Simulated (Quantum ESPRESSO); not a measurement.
**Ca2Si (Fm-3m): zone-centre phonons**

Which modes does Ca2Si (Fm-3m) have at the zone centre?

Main program and level: Quantum ESPRESSO 7.5; DFT LDA, scalar-relativistic, plane waves, JTH PAW pseudopotentials.

### 1. Set-up

Symmetry: Fm-3m, No. 225, cubic system. The conventional cell has a = 7.170 Å, b = 7.170 Å, c = 7.170 Å, α = 90.00°, β = 90.00°, γ = 90.00°. Nearest to Ca lie 4 Si at 3.10 Å. Nearest to Si lie 8 Ca at 3.10 Å. Farther neighbours are not listed.

### 2. A first look

A cheap run with smearing and empty bands tells whether the crystal has a gap, which decides between fixed occupations and smearing later on.

Contents of probe.in:

```
 &control
    calculation='scf',
    prefix='x',
    outdir='./tmp',
    pseudo_dir='./pseudo',
    tprnfor=.true.,
    tstress=.true.,
    verbosity='high',
 /
 &system
    ibrav=0,
    nat=3,
    ntyp=2,
    ecutwfc=50.0,
    ecutrho=400.0,
    occupations='smearing',
    smearing='gaussian',
    degauss=0.01,
 /
 &electrons
    conv_thr=1.0d-07,
    mixing_beta=0.7,
    electron_maxstep=100,
 /
ATOMIC_SPECIES
 Ca     40.0780  Ca.upf
 Si     28.0850  Si.upf
CELL_PARAMETERS angstrom
    -3.585232820    0.000000000    3.585232820
     0.000000000    3.585232820    3.585232820
    -3.585232820    3.585232820    0.000000000
ATOMIC_POSITIONS crystal
 Ca     0.250000000   0.250000000   0.250000000
 Ca     0.750000000   0.750000000   0.750000000
 Si     0.000000000   0.000000000   0.000000000
K_POINTS automatic
 4 4 4 0 0 0
```

On the command line:

```bash
> OMP_NUM_THREADS=1 mpirun -n 4 pw.x -nk 4 -in probe.in > probe.out
```

The log of the run:

```text
[banners, grids, parts of the stress and lines that vanish by symmetry left out]
Program PWSCF v.7.5
     file Ca.upf: wavefunction(s)  4S 3P 0P 3D 0D renormalized
     file Si.upf: wavefunction(s)  0S 0P renormalized
[...]
kinetic-energy cutoff     =      50.0000  Ry
     charge density cutoff     =     400.0000  Ry
     scf convergence threshold =      1.0E-07
[...]
Exchange-correlation= SLA PW NOGX NOGC
                           (   1   4   0   0   0   0   0)
[...]
48 Sym. Ops., with inversion, found
[...]
(     0          1          0      )
                  (     0          0          1      )
[...]
(  0.0000000  1.0000000  0.0000000 )
                  ( -0.0000000 -0.0000000  1.0000000 )
[...]
(     1          0         -1      )
                  (     0          0         -1      )
[...]
(     0          1         -1      )
                  (     0          1          0      )
[...]
( -1.0000000  0.0000000  0.0000000 )
                  (  0.0000000  1.0000000 -0.0000000 )
[...]
number of k points=     8  Gaussian smearing, width (Ry)=  0.0100
[...]
End of self-consistent calculation
[...]
the Fermi energy is     5.1778 ev
!    total energy              =    -305.12836971 Ry
[...]
convergence has been achieved in   7 iterations
[...]
atom    1 type  1   force =     0.00000000    0.00000000   -0.00000000
     atom    2 type  1   force =    -0.00000000    0.00000000    0.00000000
     atom    3 type  2   force =     0.00000000   -0.00000000    0.00000000
[...]
Total force =     0.000000     Total SCF correction =     0.000000
[...]
total   stress  (Ry/bohr**3)                   (kbar)     P=      -26.70
[...]
XML data file, charge density, pseudopotentials, collected wavefunctions

   JOB DONE.
```

Wall time 6.3 s (4 MPI ranks of Arm Neoverse V1, shared host).

Numbers from this step:

```
volume per atom   : 30.72 Å³
pressure          : -2.67 GPa
gap on the k-mesh : 0.5015 eV
```

A gap of 0.50 eV opens on this mesh, so the crystal is taken as an insulator; the start stands at -2.7 GPa.

### 3. Relaxation

The relaxation runs at a cutoff a fifth above that of the response, since stress converges more slowly with the basis than frequencies do. Forces and stress are brought to rest with tight thresholds.

Contents of relax.in:

```
 &control
    calculation='vc-relax',
    prefix='x',
    outdir='./tmp',
    pseudo_dir='./pseudo',
    tprnfor=.true.,
    tstress=.true.,
    forc_conv_thr=2.0d-05,
    etot_conv_thr=1.0d-07,
    nstep=40,
 /
 &system
    ibrav=0,
    nat=3,
    ntyp=2,
    ecutwfc=60,
    ecutrho=480.0,
    occupations='fixed',
    nbnd=14,
 /
 &electrons
    conv_thr=1.0d-11,
    mixing_beta=0.7,
    electron_maxstep=100,
 /
 &ions
 /
 &cell
    press_conv_thr=0.2,
 /
ATOMIC_SPECIES
 Ca     40.0780  Ca.upf
 Si     28.0850  Si.upf
CELL_PARAMETERS angstrom
    -3.585232820    0.000000000    3.585232820
     0.000000000    3.585232820    3.585232820
    -3.585232820    3.585232820    0.000000000
ATOMIC_POSITIONS crystal
 Ca     0.250000000   0.250000000   0.250000000
 Ca     0.750000000   0.750000000   0.750000000
 Si     0.000000000   0.000000000   0.000000000
K_POINTS automatic
 8 8 8 0 0 0
```

On the command line:

```bash
> OMP_NUM_THREADS=1 mpirun -n 4 pw.x -nk 4 -in relax.in > relax.out
```

The log of the run:

```text
[banners, grids, parts of the stress and lines that vanish by symmetry left out]
[banner, memory and clock lines left out]
Program PWSCF v.7.5

[...]
kinetic-energy cutoff     =      60.0000  Ry
     charge density cutoff     =     480.0000  Ry
     scf convergence threshold =      1.0E-11
[...]
energy convergence thresh.=      1.0E-07
     force convergence thresh. =      2.0E-05
     press convergence thresh. =      2.0E-01
     Exchange-correlation= SLA PW NOGX NOGC
                           (   1   4   0   0   0   0   0)
[...]
48 Sym. Ops., with inversion, found
[...]
number of k points=    29
[...]
c_bands:  4 eigenvalues not converged
[...]
End of self-consistent calculation
[...]
highest occupied, lowest unoccupied level (ev):     4.8939    5.4051
!    total energy              =    -305.12983032 Ry
[...]
convergence has been achieved in  12 iterations
[...]
atom    1 type  1   force =    -0.00000000   -0.00000000    0.00000000
     atom    2 type  1   force =     0.00000000    0.00000000   -0.00000000
     atom    3 type  2   force =    -0.00000000   -0.00000000    0.00000000
     Total force =     0.000000     Total SCF correction =     0.000000
[...]
total   stress  (Ry/bohr**3)                   (kbar)     P=      -26.28
[...]
number of bfgs steps    =   0
[...]
CELL_PARAMETERS (angstrom)
[...]
ATOMIC_POSITIONS (crystal)
Ca               0.2500000000        0.2500000000        0.2500000000
Ca               0.7500000000        0.7500000000        0.7500000000
Si               0.0000000000        0.0000000000       -0.0000000000
[...]
New effective cutoffs (rho, wfc):  484.23   60.54
[...]
c_bands:  1 eigenvalues not converged
[...]
End of self-consistent calculation
[...]
highest occupied, lowest unoccupied level (ev):     5.0040    5.4962
!    total energy              =    -305.13119092 Ry
[...]
convergence has been achieved in   9 iterations
[...]
atom    1 type  1   force =    -0.00000000   -0.00000000    0.00000000
     atom    2 type  1   force =     0.00000000   -0.00000000    0.00000000
     atom    3 type  2   force =     0.00000000   -0.00000000   -0.00000000
     Total force =     0.000000     Total SCF correction =     0.000000
[...]
total   stress  (Ry/bohr**3)                   (kbar)     P=      -21.92
[...]
number of bfgs steps    =   1
[...]
WARNING: bfgs curvature condition failed, Theta= 0.968
[...]
CELL_PARAMETERS (angstrom)
[...]
ATOMIC_POSITIONS (crystal)
Ca               0.2500000000        0.2500000000        0.2500000000
[...]
New effective cutoffs (rho, wfc):  490.81   61.36
[...]
End of self-consistent calculation
[...]
highest occupied, lowest unoccupied level (ev):     5.1734    5.6358
!    total energy              =    -305.13273448 Ry
[...]
convergence has been achieved in  11 iterations
[...]
atom    1 type  1   force =    -0.00000000   -0.00000000   -0.00000000
     atom    2 type  1   force =    -0.00000000   -0.00000000    0.00000000
     atom    3 type  2   force =    -0.00000000   -0.00000000    0.00000000
     Total force =     0.000000     Total SCF correction =     0.000000
[...]
total   stress  (Ry/bohr**3)                   (kbar)     P=      -14.86
[...]
End of self-consistent calculation
[...]
highest occupied, lowest unoccupied level (ev):     5.5050    5.9070
!    total energy              =    -305.13390026 Ry
[...]
convergence has been achieved in   9 iterations
[...]
atom    1 type  1   force =     0.00000000   -0.00000000   -0.00000000
     atom    2 type  1   force =    -0.00000000   -0.00000000   -0.00000000
     atom    3 type  2   force =     0.00000000    0.00000000   -0.00000000
     Total force =     0.000000     Total SCF correction =     0.000000
[...]
total   stress  (Ry/bohr**3)                   (kbar)     P=        0.17
[...]
number of bfgs steps    =   4
[...]
CELL_PARAMETERS (angstrom)
[...]
ATOMIC_POSITIONS (crystal)
[...]
New effective cutoffs (rho, wfc):  503.38   62.93
[...]
End of self-consistent calculation
[...]
highest occupied, lowest unoccupied level (ev):     5.5013    5.9041
!    total energy              =    -305.13390040 Ry
[...]
convergence has been achieved in   6 iterations
[...]
atom    1 type  1   force =     0.00000000    0.00000000    0.00000000
     atom    2 type  1   force =    -0.00000000   -0.00000000   -0.00000000
     atom    3 type  2   force =     0.00000000    0.00000000   -0.00000000
     Total force =     0.000000     Total SCF correction =     0.000000
[...]
total   stress  (Ry/bohr**3)                   (kbar)     P=       -0.00
[...]
number of bfgs steps    =   5
[...]
small trust_radius: resetting bfgs history
[...]
CELL_PARAMETERS (angstrom)
[...]
ATOMIC_POSITIONS (crystal)
[...]
New effective cutoffs (rho, wfc):  503.38   62.93
[...]
End of self-consistent calculation
[...]
highest occupied, lowest unoccupied level (ev):     5.5014    5.9041
!    total energy              =    -305.13390040 Ry
[...]
convergence has been achieved in   2 iterations
[...]
atom    1 type  1   force =     0.00000000    0.00000000    0.00000000
     atom    2 type  1   force =    -0.00000000   -0.00000000   -0.00000000
     atom    3 type  2   force =     0.00000000    0.00000000   -0.00000000
     Total force =     0.000000     Total SCF correction =     0.000000
[...]
total   stress  (Ry/bohr**3)                   (kbar)     P=       -0.00
[...]
bfgs converged in   7 scf cycles and   6 bfgs steps
[...]
End of BFGS Geometry Optimization
     Final enthalpy           =    -305.1339003961 Ry
     File ./tmp/x.bfgs deleted, as requested
[...]
CELL_PARAMETERS (angstrom)
[...]
ATOMIC_POSITIONS (crystal)
[...]
Ca               0.7500000000        0.7500000000        0.7500000000
Si               0.0000000000       -0.0000000000       -0.0000000000
[...]
Final scf calculation at the relaxed structure.
[...]
kinetic-energy cutoff     =      60.0000  Ry
     charge density cutoff     =     480.0000  Ry
     scf convergence threshold =      1.0E-13
[...]
press convergence thresh. =      2.0E-01
     Exchange-correlation= SLA PW NOGX NOGC
                           (   1   4   0   0   0   0   0)
[...]
48 Sym. Ops., with inversion, found
[...]
number of k points=    29
[...]
c_bands:  1 eigenvalues not converged
     c_bands:  1 eigenvalues not converged
[...]
c_bands:  5 eigenvalues not converged
[...]
End of self-consistent calculation
[...]
highest occupied, lowest unoccupied level (ev):     5.5014    5.9041
!    total energy              =    -305.13383940 Ry
[...]
convergence has been achieved in  14 iterations
[...]
atom    1 type  1   force =     0.00000000    0.00000000    0.00000000
     atom    2 type  1   force =    -0.00000000   -0.00000000   -0.00000000
     atom    3 type  2   force =    -0.00000000    0.00000000    0.00000000
     Total force =     0.000000     Total SCF correction =     0.000000
[...]
total   stress  (Ry/bohr**3)                   (kbar)     P=       -0.11
[...]
XML data file, charge density, pseudopotentials, collected wavefunctions
```

It took 2.5 min on 4 MPI ranks; 9.9 min of CPU time.

Step by step:

```tsv
step	energy less that of the first step (eV)	largest force (eV/Å)	pressure (GPa)	volume (Å³)
1	0.0000	0.0000	-2.63	92.17
2	-0.0185	0.0000	-2.19	90.94
3	-0.0395	0.0000	-1.49	89.12
4	-0.0548	0.0000	-0.30	86.43
5	-0.0554	0.0000	0.02	85.76
6	-0.0554	0.0000	0.00	85.80
7	-0.0554	0.0000	0.00	85.80
8	-0.0545	0.0000	-0.01	85.80
```

```tsv
conventional cell, symmetrised	before	after	change
a (Å)	7.170	7.001	-2.4 %
b (Å)	7.170	7.001	-2.4 %
c (Å)	7.170	7.001	-2.4 %
volume (Å³/atom)	30.72	28.60	-6.9 %
```

Final coordinates:

```
Ca Si
1.0
    -3.50067    0.00000    3.50067
     0.00000    3.50067    3.50067
    -3.50067    3.50067    0.00000
Ca Si
2 1
Direct
  0.25000 0.25000 0.25000
  0.75000 0.75000 0.75000
  0.00000 0.00000 0.00000
```

The last row of the table of steps is pw.x's closing run on a basis chosen anew for the final cell, so its energy can jump.

Read from the output:

- volume per atom: 28.60 Å³
- pressure: -0.01100 GPa
- gap on the k-mesh: 0.4027 eV

The volume changes by -6.9 % from the cell with which this run began.

### 4. Self-consistent run for the response

The response is built on this ground state, so it is converged far tighter than an energy would need. With a gap, occupations are fixed, which also allows the response to an electric field.

Contents of scf.in:

```
 &control
    calculation='scf',
    prefix='x',
    outdir='./tmp',
    pseudo_dir='./pseudo',
    tprnfor=.true.,
    tstress=.true.,
 /
 &system
    ibrav=0,
    nat=3,
    ntyp=2,
    ecutwfc=50.0,
    ecutrho=400.0,
    occupations='fixed',
    nbnd=14,
 /
 &electrons
    conv_thr=1.0d-12,
    mixing_beta=0.7,
    electron_maxstep=100,
 /
ATOMIC_SPECIES
 Ca     40.0780  Ca.upf
 Si     28.0850  Si.upf
CELL_PARAMETERS angstrom
    -3.500671027    0.000000000    3.500671027
     0.000000000    3.500671027    3.500671027
    -3.500671027    3.500671027    0.000000000
ATOMIC_POSITIONS crystal
 Ca     0.250000000   0.250000000   0.250000000
 Ca     0.750000000   0.750000000   0.750000000
 Si     0.000000000   0.000000000   0.000000000
K_POINTS automatic
 8 8 8 0 0 0
```

On the command line:

```bash
> OMP_NUM_THREADS=1 mpirun -n 4 pw.x -nk 4 -in scf.in > scf.out
```

The log of the run:

```text
[banners, grids, parts of the stress and lines that vanish by symmetry left out]
[banner, memory and clock lines left out]
Program PWSCF v.7.5

[...]
kinetic-energy cutoff     =      50.0000  Ry
     charge density cutoff     =     400.0000  Ry
     scf convergence threshold =      1.0E-12
[...]
Exchange-correlation= SLA PW NOGX NOGC
                           (   1   4   0   0   0   0   0)
[...]
48 Sym. Ops., with inversion, found
[...]
number of k points=    29
[...]
c_bands:  1 eigenvalues not converged
[...]
c_bands:  2 eigenvalues not converged
     c_bands:  1 eigenvalues not converged
[...]
c_bands:  5 eigenvalues not converged
     c_bands:  1 eigenvalues not converged
     c_bands:  3 eigenvalues not converged
     c_bands:  5 eigenvalues not converged
[...]
End of self-consistent calculation
[...]
highest occupied, lowest unoccupied level (ev):     5.5014    5.9041
!    total energy              =    -305.13347080 Ry
[...]
convergence has been achieved in  14 iterations
[...]
atom    1 type  1   force =     0.00000000    0.00000000   -0.00000000
     atom    2 type  1   force =     0.00000000    0.00000000    0.00000000
     atom    3 type  2   force =    -0.00000000   -0.00000000    0.00000000
     Total force =     0.000000     Total SCF correction =     0.000000
[...]
total   stress  (Ry/bohr**3)                   (kbar)     P=       -0.10
[...]
XML data file, charge density, pseudopotentials, collected wavefunctions
```

Wall time 28 s (4 MPI ranks).

Read from the output:

* pressure: -0.01 GPa

The cell stands at -0.01 GPa, close enough for phonons.

(Part 1 of 4 ends here.)

[Host names and launcher messages were left out of these logs when they were recorded.]

[Logs are printed without paths, hosts, clocks, repeated set-up lines and the standing remarks that a program may print on its own settings, such as how far it seeks lower states.]

[Hosts, paths, dates, database ids (printed as entryN), source tags and the programs' standing remarks are cut or masked in the printed files.]
